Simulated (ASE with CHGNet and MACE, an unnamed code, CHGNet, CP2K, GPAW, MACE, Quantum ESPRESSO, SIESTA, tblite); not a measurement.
## Running random packing of P38S62 (at. %) (64 atoms) with machine-learned potentials

Wanted: machine-learned potentials inputs and outputs for random packing of P38S62 (at. %) (64 atoms), checked against a plane-wave reference.

Method: the method is named at each step, in ASE with CHGNet and MACE.

## (1) The starting structure

The cell holds 64 atoms: 24 P and 40 S. Its edges and angles: a = 11.721 Å, b = 11.721 Å, c = 11.721 Å, α = 90.0°, β = 90.0°, γ = 90.0°. 64 atoms (24 P, 40 S) packed at random in a cube at 2.09 g/cm³ and pushed apart as soft spheres; a start for melting by ab initio MD, not an equilibrated structure. Then every atom was moved at random, 0.02 Å r.m.s. a Cartesian component.

The yardstick, on the same geometry:

```
method                 : Kohn-Sham DFT, PBE, PAW, plane waves (unnamed code); cutoff 420 eV, Γ point, fermi-dirac smearing of 0.05 eV; PAW set soft_2
r.m.s. force component : 0.9487 eV/Å
longest force          : 3.179 eV/Å
pressure               : -8.756 GPa
SCF cycles             : 11
time                   : 13 s on 4 threads of Arm Neoverse V2, shared host
CPU time               : 49 s
```

## (2) CHGNet r2SCAN potential

Method: machine-learned interatomic potential CHGNet r2SCAN, trained on r2SCAN plane-wave data.

Contents of run.py:

```python
import numpy as np
from ase.io import read
import mlip  # loads the published weights by name

atoms = read("structure.xyz")
atoms.calc = mlip.calc("chgnet-r2scan")
energy = atoms.get_potential_energy()
forces = atoms.get_forces()
print(f"energy {energy:.6f} eV")
print("forces (eV/A)")
for i, (a, f) in enumerate(zip(atoms, forces)):
    print(f"{i:4d} {a.symbol:2s} {f[0]:10.5f} {f[1]:10.5f} {f[2]:10.5f}")
stress = -atoms.get_stress(voigt=False) * 160.21766
print("stress (GPa, compression positive)")
for row in stress:
    print(" ".join(f"{x:10.4f}" for x in row))
```

Contents of structure.xyz:

```xyz
64
Lattice="11.72110 0.00000 0.00000 0.00000 11.72110 0.00000 0.00000 0.00000 11.72110" Properties=species:S:1:pos:R:3 pbc="T T T"
P 8.94226 8.89596 5.19749
P 3.87945 2.39427 3.82612
P 0.00609 1.68479 8.88506
P 0.91682 4.93599 11.35857
P 8.24017 6.43863 11.48433
P 5.43847 6.60085 2.47175
P 8.80946 8.02262 2.84342
P 7.36261 2.36438 11.58514
P 11.65113 2.45405 11.70586
P 9.90972 6.65254 8.97449
P 6.14537 0.21672 4.67695
P 10.95231 10.59001 4.85265
P 3.88801 5.43976 9.81759
P 7.44888 11.02276 11.38002
P 7.98183 3.85566 1.87256
P 9.60474 10.88140 2.88585
P 4.70684 9.99282 5.86723
P 1.87760 1.90984 7.16839
P 5.93779 8.81040 10.93532
P 3.97896 10.84987 8.97625
P 2.53774 8.75297 5.20827
P 2.52074 4.19826 6.16249
P 1.47475 5.93064 2.46167
P 2.07979 11.37392 4.28570
S 7.48451 2.17977 5.99288
S 5.96897 6.36608 10.54981
S 1.75840 4.95381 8.39055
S 7.64333 7.35487 6.78382
S 0.08052 3.34684 3.38365
S 4.49610 0.13749 2.03279
S 10.57818 11.30219 9.88980
S 1.71714 2.24400 1.82076
S 6.06262 8.87463 2.58427
S 4.82101 2.44666 6.26469
S 11.59393 10.87144 7.16183
S 11.44155 7.33577 5.27707
S 7.62680 4.67730 8.73351
S 2.87331 7.64251 8.51175
S 9.82732 4.46597 7.49353
S 6.07223 0.57023 7.07181
S 3.41717 4.66500 0.55652
S 8.80137 8.96817 7.96191
S 8.08369 11.00482 5.82890
S 11.22530 2.78646 6.33232
S 0.66658 8.33136 9.97044
S 3.50332 9.54344 3.19834
S 2.06033 10.85421 11.19764
S 10.14801 3.85601 10.03748
S 9.33468 0.77195 0.91612
S 6.52607 10.47116 8.94718
S 3.51422 5.12435 3.45995
S 4.45050 6.35354 7.30154
S 1.84490 11.29480 1.84853
S 7.72796 1.05033 9.18524
S 5.67993 3.75462 0.79258
S 2.20697 7.23122 11.72098
[... 4 atom lines left out ...]
S 5.53857 0.62579 10.53610
S 10.04838 1.09991 4.56056
S 5.52228 4.76521 5.81285
S 10.61264 7.71846 0.19633
```

The run is started by

```
> OMP_NUM_THREADS=1 python run.py > output.txt
```

The log of the run:

```text
CHGNet vr2scan initialized with 412,525 parameters
CHGNet will run on cpu
energy -491.879822 eV
forces (eV/A)
   0 P    -0.46664   -0.00507    0.08829
   1 P     0.12707   -0.68808    0.22747
   2 P    -0.44722   -1.05285   -0.02572
   3 P     0.84217    0.23726    0.97977
   4 P     0.34067    0.19221   -0.11698
   5 P     0.81915    1.78976   -0.11958
   6 P    -0.38380    0.33913    0.55296
   7 P    -0.47672    0.47065    1.22626
   8 P     0.65468    0.99926   -0.19186
   9 P    -1.00229   -0.41341   -0.27535
  10 P     1.04284   -0.76879    2.44928
  11 P     0.57016    1.46185    1.45243
  12 P    -0.49258   -1.38394   -0.53800
  13 P    -0.97641    1.05123   -1.39895
  14 P    -0.77422    0.30810   -0.84463
  15 P    -0.13659    1.13246   -0.28662
  16 P    -0.92771    0.45316   -0.70479
  17 P    -2.52971    1.23955   -0.08337
  18 P     0.69699   -0.25895   -0.91615
  19 P     0.66383   -0.22239    0.98977
  20 P     1.43559    2.11315   -1.46051
  21 P    -0.84469    0.49348    2.38113
  22 P     1.68148   -1.03716    0.20085
  23 P     1.18308   -1.88924   -1.21480
[...]
56 S    -0.17915    0.25925   -1.43107
  57 S    -0.13530    1.04058   -0.48460
  58 S    -0.29620    2.75945    0.33235
  59 S    -1.52166    0.28013   -0.68940
  60 S     1.63196   -0.66003    0.16397
  61 S     0.64188   -2.34058   -0.58882
  62 S    -1.37205   -0.56041    1.39837
  63 S     0.24939    0.48036   -0.59096
stress (GPa, compression positive)
   -8.3226    -0.7800    -0.1979
   -0.7800   -10.2522    -0.5446
   -0.1979    -0.5446    -8.8666
```

Hardware: 1 thread of Arm Neoverse V2, shared host.

Banners, paths, timers and routine set-up lines are dropped from the logs unmarked, and long logs keep their key lines alone; longer cuts are marked.

Numbers from this run, and their distance from the reference:

- r.m.s. force component: 1.137 eV/Å
- r.m.s. difference of force components: 503.1 meV/Å
- longest difference of force vectors: 1624 meV/Å
- force difference over r.m.s. force: 53.03 %
- slope of forces against the reference's: 1.077
- correlation of force components: 0.899
- pressure: -9.147 GPa
- pressure difference: -0.3912 GPa

Length of the force difference by element (eV/Å):

```csv
element,atoms,mean,most
P,24,0.71,1.4
S,40,0.85,1.6
```

The surroundings of S28, which bears the longest force, nearest first, numbered as they follow in the input and with coordinates relative to it.

```csv
atom,x,y,z,distance (Å),Fx,Fy,Fz (eV/Å)
S28,0.00,0.00,0.00,0.00,2.21,2.94,0.95
S42,1.16,1.61,1.18,2.31,-1.10,-3.41,-0.87
P1,1.30,1.54,-1.59,2.56,-0.47,-0.01,0.09
P10,2.27,-0.70,2.19,3.23,-1.00,-0.41,-0.28
S37,-0.02,-2.68,1.95,3.31,2.31,0.31,-0.51
S52,-3.19,-1.00,0.52,3.39,-0.48,-0.25,0.34
S63,-2.12,-2.59,-0.97,3.49,-1.37,-0.56,1.40
S39,2.18,-2.89,0.71,3.69,-0.85,0.15,2.07
S43,0.44,3.65,-0.95,3.80,-0.73,-0.65,-1.47
```

Atoms are counted from 1 here, from 0 in the log.

Forces lie 53 % from the reference's.

## (3) MACE MPA-0 medium potential

Method: machine-learned interatomic potential MACE MPA-0 medium, trained on PBE(+U) plane-wave data.

run.py, as its differences from that of step 2:

```diff
@@ -5,3 +5,3 @@
 atoms = read("structure.xyz")
-atoms.calc = mlip.calc("chgnet-r2scan")
+atoms.calc = mlip.calc("mace-mpa-0-medium")
 energy = atoms.get_potential_energy()
```

structure.xyz is that of step 2.

The log of the run:

```text
energy -234.611353 eV
forces (eV/A)
   0 P    -0.08840   -0.16190   -0.05731
   1 P    -0.12361   -0.97830    0.16170
   2 P    -0.66908   -0.57226    0.68592
   3 P     0.40115   -0.03191    0.68408
   4 P     0.59965   -0.11285   -0.73130
   5 P     0.65992    1.73173    0.26985
   6 P    -0.37099    0.38332    0.88115
   7 P     0.00565    0.97231    1.21965
   8 P     0.57924    1.27413   -0.75255
   9 P    -1.03746   -0.45719    0.64911
  10 P     0.27031   -1.21326    1.26879
  11 P     0.35765    1.40417    1.03328
  12 P    -1.45740   -0.64503   -1.31451
  13 P    -0.98777    0.75668   -1.77929
  14 P    -1.25470    0.21631   -1.76838
  15 P     0.49920    0.53705    0.00099
  16 P    -0.64882    0.31884   -0.49527
  17 P    -1.72808    0.67812   -0.17088
  18 P     0.41848    0.01607   -0.75650
  19 P     1.57630   -0.03443    1.09015
  20 P     1.09496    1.96529   -0.93662
  21 P    -0.39842   -0.17865    2.38528
  22 P     0.72538   -0.72458    0.28621
  23 P     0.32101   -1.42931   -0.20230
[...]
56 S     0.29212    0.52183   -0.60342
  57 S    -0.36992    0.95888   -0.52906
  58 S    -0.03225    1.37684    0.23819
  59 S    -1.86184    1.10196   -0.27038
  60 S     0.76622   -0.46272    0.30717
  61 S     0.60380   -1.95314   -0.46517
  62 S    -0.73209   -0.39207    0.55759
  63 S     0.02523    0.16363   -0.25307
stress (GPa, compression positive)
   -8.5174    -1.1530    -0.2928
   -1.1530    -9.7436    -0.2981
   -0.2928    -0.2981    -9.3314
```

Hardware: 1 thread.

Against the reference:

```
r.m.s. force component                  : 0.9498 eV/Å
r.m.s. difference of force components   : 282.4 meV/Å
longest difference of force vectors     : 1086 meV/Å
force difference over r.m.s. force      : 29.77 %
slope of forces against the reference's : 0.9569
correlation of force components         : 0.9557
pressure                                : -9.197 GPa
pressure difference                     : -0.4416 GPa
```

Against the first run (53 %), the force difference from the reference is 30 %.

## (4) CHGNet 0.3.0 potential

Method: machine-learned interatomic potential CHGNet 0.3.0, trained on PBE(+U) plane-wave data.

run.py, as its differences from that of step 3:

```diff
@@ -5,3 +5,3 @@
 atoms = read("structure.xyz")
-atoms.calc = mlip.calc("mace-mpa-0-medium")
+atoms.calc = mlip.calc("chgnet-0.3.0")
 energy = atoms.get_potential_energy()
```

structure.xyz is that of step 3.

The log of the run:

```text
CHGNet v0.3.0 initialized with 412,525 parameters
CHGNet will run on cpu
energy -255.840485 eV
forces (eV/A)
   0 P    -0.44830   -0.11486   -0.02643
   1 P     0.10501   -0.30810    0.51156
   2 P    -0.27225   -0.77065    0.10496
   3 P     0.71532   -0.27228    0.85795
   4 P     0.36799    0.30428   -0.87506
   5 P     0.71546    2.07977    0.19169
   6 P    -0.77508    0.95372    1.02186
   7 P    -0.41056    0.86910    1.44820
   8 P     0.90814    1.38061   -0.29826
   9 P    -1.49423   -0.55173   -0.22960
  10 P     0.72991   -1.24556    2.62148
  11 P    -0.03232    1.51558    1.28396
  12 P    -0.76359   -1.46917   -0.67924
  13 P    -1.21417    1.13765   -1.36412
  14 P    -1.23671   -0.09470   -1.30253
  15 P     0.09248    1.10680    0.05225
  16 P    -1.05137    0.25342   -0.84421
  17 P    -2.38483    1.12872    0.07571
  18 P     0.67518   -0.36547   -0.71398
  19 P     1.74244   -0.00800    1.26441
  20 P     1.79226    2.33904   -1.49143
  21 P    -0.82884    0.34775    2.49793
  22 P     1.87835   -1.05987    0.22757
  23 P     1.17426   -1.69003   -1.79333
[...]
56 S    -0.05962    0.23590   -1.12592
  57 S    -0.02184    0.73867   -0.35821
  58 S    -0.35013    3.16422    0.40099
  59 S    -1.22514    0.21203   -0.25480
  60 S     1.02255   -0.75260    0.50402
  61 S     0.58737   -2.78222   -0.76342
  62 S    -1.06663   -0.54734    0.98301
  63 S    -0.18425    0.02167   -0.49958
stress (GPa, compression positive)
   -8.7170    -1.1825    -0.6085
   -1.1825   -10.4318    -0.6199
   -0.6085    -0.6199    -9.3317
```

Compared with the plane-wave run:

```
r.m.s. force component                  : 1.172 eV/Å
r.m.s. difference of force components   : 487 meV/Å
longest difference of force vectors     : 1952 meV/Å
force difference over r.m.s. force      : 51.34 %
slope of forces against the reference's : 1.131
correlation of force components         : 0.9157
pressure                                : -9.493 GPa
pressure difference                     : -0.7376 GPa
```

Against the first run (53 %), the force difference from the reference is 51 %.

## (5) Side by side

Differences are against the plane-wave reference, forces as r.m.s. over components; share is that over the reference's r.m.s. force, slope the least-squares factor from reference forces to these. Total energies of different programs have different zeros and aren't compared.

```csv
run,"Δ force, r.m.s. (meV/Å)",share (%),slope,Δ pressure (GPa),cores,CPU time,memory (GiB)
reference,-,-,-,-,4,49 s,1.5
CHGNet r2SCAN potential,503,53.0,1.077,-0.391,1,-,-
MACE MPA-0 medium potential,282,29.8,0.957,-0.442,1,-,-
CHGNet 0.3.0 potential,487,51.3,1.131,-0.738,1,-,-
```

CPU time is summed over cores on a shared host, where runs went side by side, so it is rough. Memory under MPI is the largest rank's times the ranks.

## (6) What came out

| Property | Result |
| --- | --- |
| nearest in forces | MACE MPA-0 medium potential, 30 % |

In words: Machine-learned potentials differ by 30 % (MACE MPA-0 medium potential) to 53 % (CHGNet r2SCAN potential); they were trained on other programs' data, some at another functional. Machine-learned potentials mimic data converged in k, so the reference's own k-point error enters their differences. The reference's pressure of -8.8 GPa belongs to a cell and atoms that aren't relaxed at this level. The electronic-structure runs sample only Γ, in a cell whose shortest periodic width is 12 Å, which is coarse for a cell with partly filled levels.

[Also dropped from logs without a mark: logging warnings of Python, and SIESTA's first energy breakdown and zero terms.]

[Logs are printed without paths, hosts, clocks, repeated set-up lines and the standing remarks that a program may print on its own settings, such as how far it seeks lower states.]

[Hosts, paths, dates, database ids (printed as entryN), source tags and the programs' standing remarks are cut or masked in the printed files.]

[This study's Quantum ESPRESSO runs used version 7.5.]
